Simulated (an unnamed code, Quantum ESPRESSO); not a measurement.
# STM maps of 2H-VSSe, 1 layer, part 2 of 5

Wanted: constant-height and constant-current maps of 2H-VSSe, 1 layer.

Quantum ESPRESSO 7.5; plane-wave DFT, LDA, GBRV ultrasoft pseudopotentials; geometry and cross-check by the unnamed code with PAW datasets.

So far. Step 2 (Relaxation with the unnamed code): The relaxation lowers the energy by 85 meV an atom.

## Step 3: SCF with pw.x

The faces differ, yet the run goes without a dipole correction: the window maps sit close to the surface, but its vacuum levels are no clean work functions.

Level of this step: plane-wave DFT, LDA, GBRV ultrasoft pseudopotentials (Quantum ESPRESSO 7.5).

scf.in reads:

```
&control
  prefix = 'scf'
  outdir = './out'
  pseudo_dir = './pseudo'
  calculation = 'scf'
  tprnfor = .true.
/
&system
  ibrav = 0
  nat = 3
  ntyp = 3
  ecutwfc = 40
  ecutrho = 200
  occupations = 'smearing'
  smearing = 'gaussian'
  degauss = 0.01
  nspin = 2
  starting_magnetization(2) = 0.17
/
&electrons
  conv_thr = 1e-07
  mixing_beta = 0.4
  electron_maxstep = 120
  mixing_mode = 'local-TF'
/
ATOMIC_SPECIES
  Se  78.9710  se_lda_v1.uspp.F.UPF
  V   50.9415  v_lda_v1.4.uspp.F.UPF
  S   32.0600  s_lda_v1.4.uspp.F.UPF
CELL_PARAMETERS angstrom
  3.25000000000033 0.00000000000000 0.00000000000000
  -1.62500000000017 2.81458256229971 0.00000000000000
  0.00000000000000 0.00000000000000 19.36609278990000
ATOMIC_POSITIONS crystal
  Se  0.333333333333 0.666666666667 0.420216488717
  V   0.000000000000 -0.000000000000 0.506083780956
  S   0.333333333333 0.666666666667 0.579502939827
K_POINTS automatic
  12 12 1 0 0 0
```

Launch:

```sh
$ OMP_NUM_THREADS=1 mpirun -n 4 pw.x -nk 4 -in scf.in > scf.out
```

The program printed:

```text
Program PWSCF v.7.5 starts
[citation notice left out]

     Parallel version (MPI & OpenMP), running on       4 processor cores
     Number of MPI processes:                 4
     Threads/MPI process:                     1

     MPI processes distributed on     1 nodes
[...]
Current dimensions of program PWSCF are:
     Max number of different atomic species (ntypx) = 10
     Max number of k-points (npk) =  40000
     Max angular momentum in pseudopotentials (lmaxx) =  4
     Message from routine setup:
     using ibrav=0 with symmetry is DISCOURAGED, use correct ibrav instead

     K-points division:     npool     =       4
     Subspace diagonalization in iterative solution of the eigenvalue problem:
     a serial algorithm will be used

     G-vector sticks info
     --------------------
     sticks:   dense  smooth     PW     G-vecs:    dense   smooth      PW
     Sum         511     421    121                57003    41031    6909

     Using Slab Decomposition

     bravais-lattice index     =            0
     lattice parameter (alat)  =       6.1416  a.u.
     unit-cell volume          =    1195.4625 (a.u.)^3
     number of atoms/cell      =            3
     number of atomic types    =            3
     number of electrons       =        25.00
     number of Kohn-Sham states=           17
     kinetic-energy cutoff     =      40.0000  Ry
     charge density cutoff     =     200.0000  Ry
     scf convergence threshold =      1.0E-07
     mixing beta               =       0.4000
     number of iterations used =            8  local-TF  mixing
     Exchange-correlation=  SLA  PZ   NOGX NOGC
                           (   1   1   0   0   0   0   0)

     celldm(1)=   6.141610  celldm(2)=   0.000000  celldm(3)=   0.000000
     celldm(4)=   0.000000  celldm(5)=   0.000000  celldm(6)=   0.000000

     crystal axes: (cart. coord. in units of alat)
               a(1) = (   1.000000   0.000000   0.000000 )
               a(2) = (  -0.500000   0.866025   0.000000 )
               a(3) = (   0.000000   0.000000   5.958798 )

     reciprocal axes: (cart. coord. in units 2 pi/alat)
               b(1) = (  1.000000  0.577350 -0.000000 )
               b(2) = (  0.000000  1.154701  0.000000 )
               b(3) = (  0.000000 -0.000000  0.167819 )

     PseudoPot. # 1 for Se read from file:
     ./pseudo/se_lda_v1.uspp.F.UPF
     Pseudo is Ultrasoft + core correction, Zval =  6.0
     Generated by new atomic code, or converted to UPF format
     Using radial grid of  877 points,  6 beta functions with:
                l(1) =   0
                l(2) =   0
                l(3) =   1
                l(4) =   1
                l(5) =   2
                l(6) =   2
     Q(r) pseudized with  8 coefficients,  rinner =    1.300   1.300   1.300
                                                       1.300   1.300

     PseudoPot. # 2 for V  read from file:
     ./pseudo/v_lda_v1.4.uspp.F.UPF
     Pseudo is Ultrasoft + core correction, Zval = 13.0
     Generated by new atomic code, or converted to UPF format
     Using radial grid of  853 points,  6 beta functions with:
                l(1) =   0
                l(2) =   0
                l(3) =   1
                l(4) =   1
                l(5) =   2
                l(6) =   2
     Q(r) pseudized with  8 coefficients,  rinner =    1.100   1.100   1.100
                                                       1.100   1.100

     PseudoPot. # 3 for S  read from file:
     ./pseudo/s_lda_v1.4.uspp.F.UPF
     Pseudo is Ultrasoft + core correction, Zval =  6.0
     Generated by new atomic code, or converted to UPF format
     Using radial grid of  907 points,  6 beta functions with:
                l(1) =   0
                l(2) =   0
                l(3) =   1
                l(4) =   1
                l(5) =   2
                l(6) =   2
     Q(r) pseudized with  8 coefficients,  rinner =    1.300   1.300   1.300
                                                       1.300   1.300

     atomic species   valence    mass     pseudopotential
     Se                6.00    78.97100     Se( 1.00)
     V                13.00    50.94150     V ( 1.00)
     S                 6.00    32.06000     S ( 1.00)

     Starting magnetic structure
     atomic species   magnetization
     Se              0.000
     V               0.170
     S               0.000

      6 Sym. Ops. (no inversion) found

   Cartesian axes

     site n.     atom                  positions (alat units)
         1        Se     tau(   1) = (  -0.0000000   0.5773503   2.5039851  )
         2        V      tau(   2) = (   0.0000000   0.0000000   3.0156509  )
         3        S      tau(   3) = (  -0.0000000   0.5773503   3.4531408  )

     number of k points=    19  Gaussian smearing, width (Ry)=  0.0100
                       cart. coord. in units 2pi/alat
        k(    1) = (   0.0000000   0.0000000   0.0000000), wk =   0.0069444
        k(    2) = (   0.0000000   0.0962250   0.0000000), wk =   0.0416667
        k(    3) = (   0.0000000   0.1924501   0.0000000), wk =   0.0416667
        k(    4) = (   0.0000000   0.2886751   0.0000000), wk =   0.0416667
        k(    5) = (   0.0000000   0.3849002   0.0000000), wk =   0.0416667
        k(    6) = (   0.0000000   0.4811252   0.0000000), wk =   0.0416667
        k(    7) = (   0.0000000  -0.5773503   0.0000000), wk =   0.0208333
        k(    8) = (   0.0833333   0.1443376   0.0000000), wk =   0.0416667
        k(    9) = (   0.0833333   0.2405626   0.0000000), wk =   0.0833333
        k(   10) = (   0.0833333   0.3367877   0.0000000), wk =   0.0833333
[...]
k(   19) = (   0.3333333   0.5773503   0.0000000), wk =   0.0138889

     Dense  grid:    57003 G-vectors     FFT dimensions: (  27,  27, 180)

     Smooth grid:    41031 G-vectors     FFT dimensions: (  25,  25, 150)

     Generating pointlists ...
     new r_m :   0.3182 (alat units)  1.9544 (a.u.) for type    1
     new r_m :   0.2988 (alat units)  1.8352 (a.u.) for type    2
     new r_m :   0.2988 (alat units)  1.8352 (a.u.) for type    3

     Initial potential from superposition of free atoms

     starting charge      24.9989, renormalised to      25.0000

     negative rho (up, down):  8.597E-04 6.204E-04
     Starting wfcs are   18 randomized atomic wfcs

     Self-consistent Calculation

[...]
absolute magnetization    =     1.03 Bohr mag/cell

     iteration #  4     ecut=    40.00 Ry     beta= 0.40
[...]
negative rho (up, down):  5.148E-04 1.249E-03

[...]
total energy              =    -212.52899461 Ry
     estimated scf accuracy    <       0.00522555 Ry

     total magnetization       =     0.78 Bohr mag/cell
     absolute magnetization    =     1.00 Bohr mag/cell

     iteration #  5     ecut=    40.00 Ry     beta= 0.40
[...]
negative rho (up, down):  5.348E-04 1.213E-03

[...]
total energy              =    -212.52995424 Ry
     estimated scf accuracy    <       0.00186034 Ry

     total magnetization       =     0.70 Bohr mag/cell
     absolute magnetization    =     0.83 Bohr mag/cell

     iteration #  6     ecut=    40.00 Ry     beta= 0.40
[...]
negative rho (up, down):  5.896E-04 1.159E-03

[...]
total energy              =    -212.52939368 Ry
     estimated scf accuracy    <       0.00136278 Ry

     total magnetization       =     0.69 Bohr mag/cell
     absolute magnetization    =     0.82 Bohr mag/cell

     iteration #  7     ecut=    40.00 Ry     beta= 0.40
[...]
negative rho (up, down):  6.401E-04 1.107E-03

[...]
total energy              =    -212.52954435 Ry
     estimated scf accuracy    <       0.00063929 Ry

     total magnetization       =     0.61 Bohr mag/cell
     absolute magnetization    =     0.71 Bohr mag/cell

     iteration #  8     ecut=    40.00 Ry     beta= 0.40
[...]
negative rho (up, down):  2.291E-03 2.856E-03

[...]
total energy              =    -212.52956487 Ry
     estimated scf accuracy    <       0.00046043 Ry

     total magnetization       =     0.60 Bohr mag/cell
     absolute magnetization    =     0.67 Bohr mag/cell

     iteration #  9     ecut=    40.00 Ry     beta= 0.40
[...]
negative rho (up, down):  1.738E-03 2.297E-03

[...]
total energy              =    -212.52959102 Ry
     estimated scf accuracy    <       0.00012086 Ry

     total magnetization       =     0.56 Bohr mag/cell
     absolute magnetization    =     0.65 Bohr mag/cell

     iteration # 10     ecut=    40.00 Ry     beta= 0.40
[...]
negative rho (up, down):  1.124E-03 1.674E-03

[...]
total energy              =    -212.52963800 Ry
     estimated scf accuracy    <       0.00005005 Ry

     total magnetization       =     0.57 Bohr mag/cell
     absolute magnetization    =     0.66 Bohr mag/cell

     iteration # 11     ecut=    40.00 Ry     beta= 0.40
[...]
negative rho (up, down):  9.251E-04 1.484E-03

[...]
total energy              =    -212.52965530 Ry
     estimated scf accuracy    <       0.00000760 Ry

     total magnetization       =     0.59 Bohr mag/cell
     absolute magnetization    =     0.68 Bohr mag/cell

     iteration # 12     ecut=    40.00 Ry     beta= 0.40
[...]
negative rho (up, down):  7.297E-04 1.325E-03

[...]
total energy              =    -212.52966255 Ry
     estimated scf accuracy    <       0.00000187 Ry

     total magnetization       =     0.59 Bohr mag/cell
     absolute magnetization    =     0.68 Bohr mag/cell

     iteration # 13     ecut=    40.00 Ry     beta= 0.40
[...]
negative rho (up, down):  7.358E-04 1.336E-03

[...]
total energy              =    -212.52966561 Ry
     estimated scf accuracy    <       0.00000075 Ry

     total magnetization       =     0.60 Bohr mag/cell
     absolute magnetization    =     0.69 Bohr mag/cell

     iteration # 14     ecut=    40.00 Ry     beta= 0.40
[...]
negative rho (up, down):  7.205E-04 1.336E-03

[...]
total energy              =    -212.52966435 Ry
     estimated scf accuracy    <       0.00000082 Ry

     total magnetization       =     0.60 Bohr mag/cell
     absolute magnetization    =     0.69 Bohr mag/cell

     iteration # 15     ecut=    40.00 Ry     beta= 0.40
[...]
negative rho (up, down):  7.176E-04 1.334E-03

[...]
total energy              =    -212.52966728 Ry
     estimated scf accuracy    <       0.00000021 Ry

     total magnetization       =     0.61 Bohr mag/cell
     absolute magnetization    =     0.71 Bohr mag/cell

     iteration # 16     ecut=    40.00 Ry     beta= 0.40
[...]
negative rho (up, down):  7.090E-04 1.328E-03

     Magnetic moment per site  (integrated on atomic sphere of radius R)
     atom   1 (R=0.318)  charge=  3.7538  magn= -0.0222
     atom   2 (R=0.299)  charge= 10.6948  magn=  0.4990
     atom   3 (R=0.299)  charge=  3.9479  magn=  0.0041

[...]
End of self-consistent calculation

 ------ SPIN UP ------------

          k = 0.0000 0.0000 0.0000 (  5161 PWs)   bands (ev):

   -65.3165 -39.4678 -39.4678 -39.4487 -15.5270 -14.2865  -6.5271  -3.3965
    -3.3965  -3.0042  -2.1305  -2.1305  -1.0805   1.1984   1.1984   1.4824
     1.4824

          k = 0.0000 0.0962 0.0000 (  5097 PWs)   bands (ev):

   -65.3157 -39.4757 -39.4696 -39.4472 -15.4346 -14.2228  -6.4286  -3.6625
    -3.3634  -3.0490  -2.2289  -2.1804  -1.1219   0.9667   1.0827   1.2122
     1.4050

          k = 0.0000 0.1925 0.0000 (  5089 PWs)   bands (ev):

   -65.3136 -39.4974 -39.4747 -39.4430 -15.1684 -14.0404  -6.1554  -4.2652
    -3.3958  -3.3097  -2.4210  -2.3530  -1.3057   0.4021   0.7728   0.9171
     1.5298

          k = 0.0000 0.2887 0.0000 (  5103 PWs)   bands (ev):

   -65.3106 -39.5268 -39.4816 -39.4374 -14.7650 -13.7672  -5.8125  -5.0045
    -4.1418  -3.3706  -2.5668  -2.4794  -1.6345   0.1420   0.5072   0.8494
     1.7142

          k = 0.0000 0.3849 0.0000 (  5099 PWs)   bands (ev):

   -65.3076 -39.5561 -39.4885 -39.4317 -14.2982 -13.4577  -6.0561  -5.2166
    -5.0015  -3.5545  -2.6908  -2.3567  -1.8843   0.1168   0.1576   1.1744
     1.8466

          k = 0.0000 0.4811 0.0000 (  5112 PWs)   bands (ev):

   -65.3054 -39.5774 -39.4935 -39.4276 -13.8973 -13.1992  -6.6891  -5.6936
    -4.9636  -3.7149  -2.7336  -2.2131  -1.9081  -0.0652   0.1275   1.5112
     1.9174

[...]
the Fermi energy is    -1.3874 ev

!    total energy              =    -212.52966733 Ry
     estimated scf accuracy    <       0.00000006 Ry
     smearing contrib. (-TS)   =      -0.00160426 Ry
     internal energy E=F+TS    =    -212.52806307 Ry

     The total energy is F=E-TS. E is the sum of the following terms:
     one-electron contribution =    -980.65519228 Ry
     hartree contribution      =     490.62957995 Ry
     xc contribution           =     -57.07345597 Ry
     ewald contribution        =     334.57100522 Ry

     total magnetization       =     0.62 Bohr mag/cell
     absolute magnetization    =     0.71 Bohr mag/cell

     convergence has been achieved in  16 iterations

     negative rho (up, down):  7.090E-04 1.328E-03

     Forces acting on atoms (cartesian axes, Ry/au):

     atom    1 type  1   force =     0.00000000    0.00000000    0.02507495
     atom    2 type  2   force =    -0.00000000   -0.00000000    0.00556968
     atom    3 type  3   force =     0.00000000    0.00000000   -0.03064463

     Total force =     0.039986     Total SCF correction =     0.000281

[...]
=------------------------------------------------------------------------------=
   JOB DONE.
=------------------------------------------------------------------------------=
```

This step gave:

```
free energy             : -2891.6134 eV
energy at zero smearing : -2891.6025 eV
Fermi energy            : -1.387 eV
magnetization           : 0.62 μB
absolute magnetization  : 0.71 μB
site moments            : -0.0222, 0.499, 0.0041 μB
```

Routines nest. By routine:

```tsv
routine	calls
PWSCF	1
electrons	1
c_bands	17
cegterg	170
h_psi	570
fftw	16606
vloc_psi	570
sum_band	17
mix_rho	17
newd	17
ffts	1655
calbec	780
init_run	1
add_vuspsi	570
```

## Step 4: Potential by pp.x

The electrostatic potential (plot_num = 11) is written and averaged over planes.

pot.in reads:

```
&inputpp
  prefix = 'scf'
  outdir = './out'
  filplot = 'pot.dat'
  plot_num = 11
/
```

Launch:

```sh
$ OMP_NUM_THREADS=1 mpirun -n 4 pp.x -in pot.in > pot.out
```

The program printed:

```text
[banner, memory and clock lines left out]
Program POST-PROC v.7.5 starts

          URL

     ./out/scf.save/

     IMPORTANT: XC functional enforced from input :
     Exchange-correlation= PZ
                           (   1   1   0   0   0   0   0)
     Any further DFT definition will be discarded
     Please, verify this is what you really want

     negative rho (up, down):  7.090E-04 1.328E-03

     Calling punch_plot, plot_num =  11
     Writing data to file  pot.dat
     Message from routine chdens:
     namelist plot not found or invalid, exiting
```

Numbers from this step:

```
slope of the potential above                                          : -0.02046 eV/Å
upper vacuum line continued to the top atoms, over the Fermi level    : 6.053 eV
slope of the potential below                                          : -0.02050 eV/Å
lower vacuum line continued to the bottom atoms, over the Fermi level : 5.720 eV
```

Electrostatic potential energy of an electron; zero at the Fermi level. Potential energy, planar mean against z:

```tsv
z (Å)	potential energy, planar mean (eV)
0.0	5.89
0.5	5.88
1.0	5.87
1.5	5.86
2.0	5.85
2.5	5.84
3.0	5.83
3.5	5.81
4.0	5.80
4.5	5.79
5.0	5.78
5.5	5.75
6.0	5.67
6.5	5.33
7.0	3.85
7.5	-2.64
8.0	-15.5
8.5	-11.4
9.0	-3.58
9.5	-11.0
10.0	-12.7
10.5	-5.68
11.0	-11.3
11.5	-9.11
12.0	1.76
12.5	5.15
13.0	5.84
13.5	5.97
14.0	5.99
14.5	5.98
15.0	5.98
15.5	5.97
16.0	5.96
16.5	5.95
17.0	5.94
17.5	5.92
18.0	5.91
18.5	5.90
19.0	5.89
```

The vacuum slopes by 20 meV/Å, alike on both sides: the field of the images of an uncorrected polar slab, so these levels are no clean work functions.

(Continued in part 3 of 5.)

[Logs are printed without paths, hosts, clocks, repeated set-up lines and the standing remarks that a program may print on its own settings, such as how far it seeks lower states.]

[Hosts, paths, dates, database ids (printed as entryN), source tags and the programs' standing remarks are cut or masked in the printed files.]

[Maps of the electrostatic potential energy from the unnamed code leave out the sawtooth potential of an applied field or a dipole correction, so their vacuum need not be flat; planar profiles and work functions include it.]
